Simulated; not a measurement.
# Spin valve Pt(100) / 2 Fe(100) / 4 Pt(100) / 2 Fe(100) / Pt(100) and its spacer series, part 2 of 2

Wanted: ballistic GMR of Pt(100) / 2 Fe(100) / 4 Pt(100) / 2 Fe(100) / Pt(100) and its neighbours in thickness.

unnamed code; plane-wave DFT, PBE, PAW files, collinear spin; ballistic transport by layer matching (Landauer), zero bias; PAW set soft_1.

So far, lead conductance per cell (G₀): step 2 (parallel, 4-layer spacer) 2.05; step 3 (other starting moments, alignment antiparallel) 2.05. Also absolute magnetization (μB): step 2 13.3; step 3 13.2.

In doubt: warnings of the run leave room for a lower electronic state (step 2), so energies may not be the lowest and differences between runs may mislead.

## Step 7: Antiparallel, 5-layer spacer, spacer layers 5, alignment antiparallel

Input file input.yaml:

```yaml
crystal:
  lattice:
    - [2.7731313745, 0.0, 0.0]
    - [0.0, 2.7731313745, 0.0]
    - [0.0, 0.0, 33.5781479708]
  atoms:
    - { symbol: Pt, position: [0.0, 0.0, 0.0291990494] }
    - { symbol: Pt, position: [0.5, 0.5, 0.0875971481] }
    - { symbol: Pt, position: [0.0, 0.0, 0.1459952468] }
    - { symbol: Pt, position: [0.5, 0.5, 0.2043933455] }
    - { symbol: Fe, position: [0.0, 0.0, 0.2563957221], spin: 3.0 }
    - { symbol: Fe, position: [0.5, 0.5, 0.3020023766], spin: 3.0 }
    - { symbol: Pt, position: [0.0, 0.0, 0.3540047532] }
    - { symbol: Pt, position: [0.5, 0.5, 0.4124028519] }
    - { symbol: Pt, position: [0.0, 0.0, 0.4708009506] }
    - { symbol: Pt, position: [0.5, 0.5, 0.5291990494] }
    - { symbol: Pt, position: [0.0, 0.0, 0.5875971481] }
    - { symbol: Fe, position: [0.5, 0.5, 0.6395995247], spin: -3.0 }
    - { symbol: Fe, position: [0.0, 0.0, 0.6852061792], spin: -3.0 }
    - { symbol: Pt, position: [0.5, 0.5, 0.7372085558] }
    - { symbol: Pt, position: [0.0, 0.0, 0.7956066545] }
    - { symbol: Pt, position: [0.5, 0.5, 0.8540047532] }
    - { symbol: Pt, position: [0.0, 0.0, 0.9124028519] }
    - { symbol: Pt, position: [0.5, 0.5, 0.9708009506] }
magnetization:
  spin_polarized: true
kpoints:
  mp_grid: { grid: [15, 15, 1] }
hamiltonian:
  xc: pbe
  pseudopotentials: { kind: paw, paw: { folder: soft_1 } }
scf:
  occupations: { method: fermi_dirac, width: 0.05 }
output:
  transmission:
    leads: [[0, 1]]
    kmesh: [22, 22]
    e_range: [-0.27, 0.27]
    de: 0.036
  write_potential: true
  write_density: true
  volumetric_format: npy
```

Launch:

```bash
$ dft run input.yaml --threads 8 --pin off --max-ram 15360MiB --backend cpu --events-out ev --progress --plain --runs-dir out
```

Run time: 5.2 min. Hardware: 8 threads of Intel Xeon at 2.70GHz, shared host; peak memory 3.9 GiB.

This step gave:

| Item | Value |
| --- | --- |
| free energy | -193268.4320 eV |
| energy at zero smearing | -193268.3190 eV |
| Fermi energy | 22.46 eV |
| absolute magnetization | 13.23 μB |
| step of the lead's potential | 9.5 meV |
| ballistic conductance of the lead | 2.07e15 S/m² |
| estimated errors of the lead's conductance | 0, 7.5, 3.3 % (band edges, k-mesh, distance from neutral) |
| lead conductance per cell | 2.051 G₀ |
| conductance of the junction | 3.88e14 S/m² |
| junction conductance per cell | 0.3853 G₀ |
| estimated errors of the junction's conductance | 0.5, 0.3, 7.6, 12.1, 0.9 % (energy step, band edges, k-mesh, leads' steps, distance from neutral) |
| area resistance that the stack adds (contact term taken off, spin by spin) | 2.092 fΩ m² |

Per spin. Table of transmission, zone mean by energy, zero at the Fermi level:

| energy (eV) | T up | T down |
| --- | --- | --- |
| -0.270 | 0.473 | 0.474 |
| -0.234 | 0.468 | 0.471 |
| -0.198 | 0.454 | 0.454 |
| -0.162 | 0.403 | 0.403 |
| -0.126 | 0.370 | 0.370 |
| -0.090 | 0.377 | 0.379 |
| -0.054 | 0.402 | 0.408 |
| -0.018 | 0.396 | 0.397 |
| 0.018 | 0.401 | 0.400 |
| 0.054 | 0.362 | 0.362 |
| 0.090 | 0.368 | 0.368 |
| 0.126 | 0.366 | 0.367 |
| 0.162 | 0.350 | 0.350 |
| 0.198 | 0.357 | 0.355 |
| 0.234 | 0.373 | 0.373 |
| 0.270 | 0.370 | 0.370 |

The conductance of the junction is 3.9e14 S/m², 26 % under the 5.3e14 S/m² of the last finished run.

## Step 8: Magnetoresistance, 5-layer spacer

This step: plane-wave DFT, PBE, PAW files, collinear spin; ballistic transport by layer matching (Landauer), zero bias; (parallel - antiparallel) / antiparallel conductance; PAW set soft_1.

This step gave:

| Property | Result |
| --- | --- |
| parallel | 5.27e14 |
| antiparallel | 3.88e14 |
| magnetoresistance | 35.68 % |

Parallel films pass 0.527 and antiparallel ones 0.388×10¹⁵ S/m², a magnetoresistance of 36 %: one spin passes both films easily only when they are parallel.

## Step 9: Coupling energy, 5-layer spacer

This step: plane-wave DFT, PBE, PAW files, collinear spin; ballistic transport by layer matching (Landauer), zero bias; (E parallel - E antiparallel) / 2A, printed in mJ/m^2; PAW set soft_1.

Numbers from this step:

* E parallel less E antiparallel: -0.01099 eV
* coupling of the two films: -11.45 mJ/m²

The parallel state lies lower, by 11 meV per cell.

## Step 10: Parallel, 6-layer spacer, spacer layers 6

The spacer grows to 6 layers, parallel moments first.

This step: plane-wave DFT, PBE, PAW files, collinear spin; ballistic transport by layer matching (Landauer), zero bias; PAW set soft_1.

System of this step: Pt(100) / 2 Fe(100) / 6 Pt(100) / 2 Fe(100) / Pt(100). The cell holds 18 atoms: 14 Pt and 4 Fe. Its edges and angles: a = 2.773 Å, b = 2.773 Å, c = 33.578 Å, α = 90.0°, β = 90.0°, γ = 90.0°. It derives from Pt and Fe. Regions: lead, 8 atoms (8 Pt); films, 10 atoms (4 Fe and 6 Pt). The structure is stacked along c, and the current runs across the ab planes.

Changes to input.yaml since step 7:

```diff
@@ -17,5 +17,5 @@
     - { symbol: Pt, position: [0.0, 0.0, 0.5875971481] }
-    - { symbol: Fe, position: [0.5, 0.5, 0.6395995247], spin: -3.0 }
-    - { symbol: Fe, position: [0.0, 0.0, 0.6852061792], spin: -3.0 }
-    - { symbol: Pt, position: [0.5, 0.5, 0.7372085558] }
+    - { symbol: Pt, position: [0.5, 0.5, 0.6459952468] }
+    - { symbol: Fe, position: [0.0, 0.0, 0.6979976234], spin: 3.0 }
+    - { symbol: Fe, position: [0.5, 0.5, 0.7436042779], spin: 3.0 }
     - { symbol: Pt, position: [0.0, 0.0, 0.7956066545] }
```

The job ended after 4.2 min (8 threads; peak memory 3.7 GiB; 24 min of CPU time).

This step gave:

```
free energy                                                                : -193268.4412 eV
energy at zero smearing                                                    : -193268.3316 eV
Fermi energy                                                               : 22.47 eV
magnetization                                                              : 12.63 μB
absolute magnetization                                                     : 13.28 μB
step of the lead's potential                                               : 21.9 meV
ballistic conductance of the lead                                          : 2.05e15 S/m²
estimated errors of the lead's conductance                                 : 0, 7.6, 3.8 % (band edges, k-mesh, distance from neutral)
lead conductance per cell                                                  : 2.040 G₀
conductance of the junction                                                : 5.14e14 S/m²
junction conductance per cell                                              : 0.5104 G₀
estimated errors of the junction's conductance                             : 0.1, 0.6, 10.7, 3882, 1.1 % (energy step, band edges, k-mesh, leads' steps, distance from neutral)
area resistance that the stack adds (contact term taken off, spin by spin) : 1.393 fΩ m²
```

Per spin. Transmission, zone mean against energy, zero at the Fermi level:

| energy (eV) | T up | T down |
| --- | --- | --- |
| -0.270 | 0.894 | 0.380 |
| -0.234 | 0.810 | 0.391 |
| -0.198 | 0.776 | 0.415 |
| -0.162 | 0.728 | 0.389 |
| -0.126 | 0.687 | 0.422 |
| -0.090 | 0.681 | 0.376 |
| -0.054 | 0.676 | 0.374 |
| -0.018 | 0.678 | 0.354 |
| 0.018 | 0.681 | 0.330 |
| 0.054 | 0.626 | 0.323 |
| 0.090 | 0.660 | 0.362 |
| 0.126 | 0.675 | 0.376 |
| 0.162 | 0.661 | 0.365 |
| 0.198 | 0.724 | 0.343 |
| 0.234 | 0.714 | 0.380 |
| 0.270 | 0.676 | 0.392 |

The conductance of the junction is 5.1e14 S/m², 32 % over the 3.9e14 S/m² of the last finished run. The estimate from the leads' steps, 3882 %, is larger still.

## Step 11: Antiparallel, 6-layer spacer, spacer layers 6, alignment antiparallel

Changes to input.yaml since step 10:

```diff
@@ -18,4 +18,4 @@
     - { symbol: Pt, position: [0.5, 0.5, 0.6459952468] }
-    - { symbol: Fe, position: [0.0, 0.0, 0.6979976234], spin: 3.0 }
-    - { symbol: Fe, position: [0.5, 0.5, 0.7436042779], spin: 3.0 }
+    - { symbol: Fe, position: [0.0, 0.0, 0.6979976234], spin: -3.0 }
+    - { symbol: Fe, position: [0.5, 0.5, 0.7436042779], spin: -3.0 }
     - { symbol: Pt, position: [0.0, 0.0, 0.7956066545] }
```

It took 4.5 min on 8 threads; peak memory 3.9 GiB; 29 min of CPU time.

This step gave:

| Item | Value |
| --- | --- |
| free energy | -193268.4423 eV |
| energy at zero smearing | -193268.3324 eV |
| absolute magnetization | 13.26 μB |
| step of the lead's potential | 20.1 meV |
| ballistic conductance of the lead | 2.06e15 S/m² |
| estimated errors of the lead's conductance | 0, 7.5, 3.3 % (band edges, k-mesh, distance from neutral) |
| lead conductance per cell | 2.049 G₀ |
| conductance of the junction | 3.73e14 S/m² |
| junction conductance per cell | 0.3704 G₀ |
| estimated errors of the junction's conductance | 1.7, 0.4, 9, 22.5, 0.5 % (energy step, band edges, k-mesh, leads' steps, distance from neutral) |
| area resistance that the stack adds (contact term taken off, spin by spin) | 2.195 fΩ m² |

Per spin. The transmission, zone mean by energy, zero at the Fermi level:

| energy (eV) | T up | T down |
| --- | --- | --- |
| -0.270 | 0.411 | 0.410 |
| -0.234 | 0.432 | 0.431 |
| -0.198 | 0.442 | 0.442 |
| -0.162 | 0.430 | 0.430 |
| -0.126 | 0.422 | 0.422 |
| -0.090 | 0.402 | 0.403 |
| -0.054 | 0.355 | 0.354 |
| -0.018 | 0.361 | 0.361 |
| 0.018 | 0.363 | 0.363 |
| 0.054 | 0.382 | 0.382 |
| 0.090 | 0.426 | 0.426 |
| 0.126 | 0.388 | 0.389 |
| 0.162 | 0.360 | 0.361 |
| 0.198 | 0.339 | 0.338 |
| 0.234 | 0.353 | 0.353 |
| 0.270 | 0.354 | 0.353 |

The conductance of the junction is 3.7e14 S/m², 27 % under the 5.1e14 S/m² of the last finished run.

## Step 12: Cost and result by level

Times are for 8 threads of Intel Xeon at 2.70GHz, shared host. Results by setting:

```
no.  spacer layers     alignment  conductance of the junction (S/m²)  magnetization (μB)     time  memory (GiB)
  1              4      parallel                             5.66e14               12.84  3.4 min           3.0
  2              4  antiparallel                             3.74e14             3.09e-5  3.9 min           3.2
  3              5      parallel                             5.27e14               12.47  3.9 min           3.7
  4              5  antiparallel                             3.88e14             5.49e-6  5.2 min           3.9
  5              6      parallel                             5.14e14               12.63  4.2 min           3.7
  6              6  antiparallel                             3.73e14            -1.66e-6  4.5 min           3.9
```

## Step 13: Magnetoresistance, 6-layer spacer

This step: plane-wave DFT, PBE, PAW files, collinear spin; ballistic transport by layer matching (Landauer), zero bias; (parallel - antiparallel) / antiparallel conductance; PAW set soft_1.

Numbers from this step:

```
parallel          : 5.14e14
antiparallel      : 3.73e14
magnetoresistance : 37.79 %
```

Parallel films pass 0.514 and antiparallel ones 0.373×10¹⁵ S/m², a magnetoresistance of 38 %: one spin passes both films easily only when they are parallel.

## Step 14: Coupling energy, 6-layer spacer

This step: plane-wave DFT, PBE, PAW files, collinear spin; ballistic transport by layer matching (Landauer), zero bias; (E parallel - E antiparallel) / 2A, printed in mJ/m^2; PAW set soft_1.

This step gave:

```yaml
e_parallel_less_e_antiparallel: 8.27e-4 eV
coupling_of_the_two_films: 0.8619 mJ/m²
```

The antiparallel state lies lower, by 0.83 meV per cell, too little to trust at these settings.

## Step 15: Magnetoresistance against the spacer

This step: plane-wave DFT, PBE, PAW files, collinear spin; ballistic transport by layer matching (Landauer), zero bias; against the spacer's thickness; PAW set soft_1.

Table of magnetoresistance by spacer:

```
spacer (layers)  magnetoresistance (%)
          4.000                   51.2
          5.000                   35.7
          6.000                   37.8
```

## Step 16: Coupling against the spacer

Coupling of the two films against spacer:

```csv
spacer (layers),coupling of the two films (mJ/m²)
4.000,8.91
5.000,-11.5
6.000,0.862
```

## Step 17: Summary of results

```
magnetoresistance, 4 spacer layers              : 51.2 %
magnetoresistance, 5 spacer layers              : 35.7 %
magnetoresistance, 6 spacer layers              : 37.8 %
E parallel less E antiparallel, 4 spacer layers : 8.55 meV
E parallel less E antiparallel, 5 spacer layers : -11.0 meV
E parallel less E antiparallel, 6 spacer layers : 0.827 meV
```

What this shows: The ballistic magnetoresistance lies between 36 and 51 % over these spacers. The energy difference changes sign 2 times along the series. Oscillations are known from such multilayers, but so few spacers, one k-point along the stack and the coupling across the lead don't show one. The cell repeats, so the films also couple across the lead, and with one k-point along the stack and this mesh differences under about 1 meV aren't converged. Interfaces are ideal and not relaxed. Spin-orbit coupling is left out, which matters for Pt. One magnetic start was tried for each arrangement, and the two spins conduct in parallel without mixing. The program's error estimates for the conductances, leads' steps apart, run from 7.6 to 11 %. The program's estimate of the error from the leads' steps alone runs to 5080 %, although the steps are small; only longer leads would test it. Fe(100) is compressed by 3.3 % in plane to fit Pt(100), at its own atomic volume.

[Logs are printed without paths, hosts, clocks, repeated set-up lines and the standing remarks that a program may print on its own settings, such as how far it seeks lower states.]

[Hosts, paths, dates, database ids (printed as entryN), source tags and the programs' standing remarks are cut or masked in the printed files.]
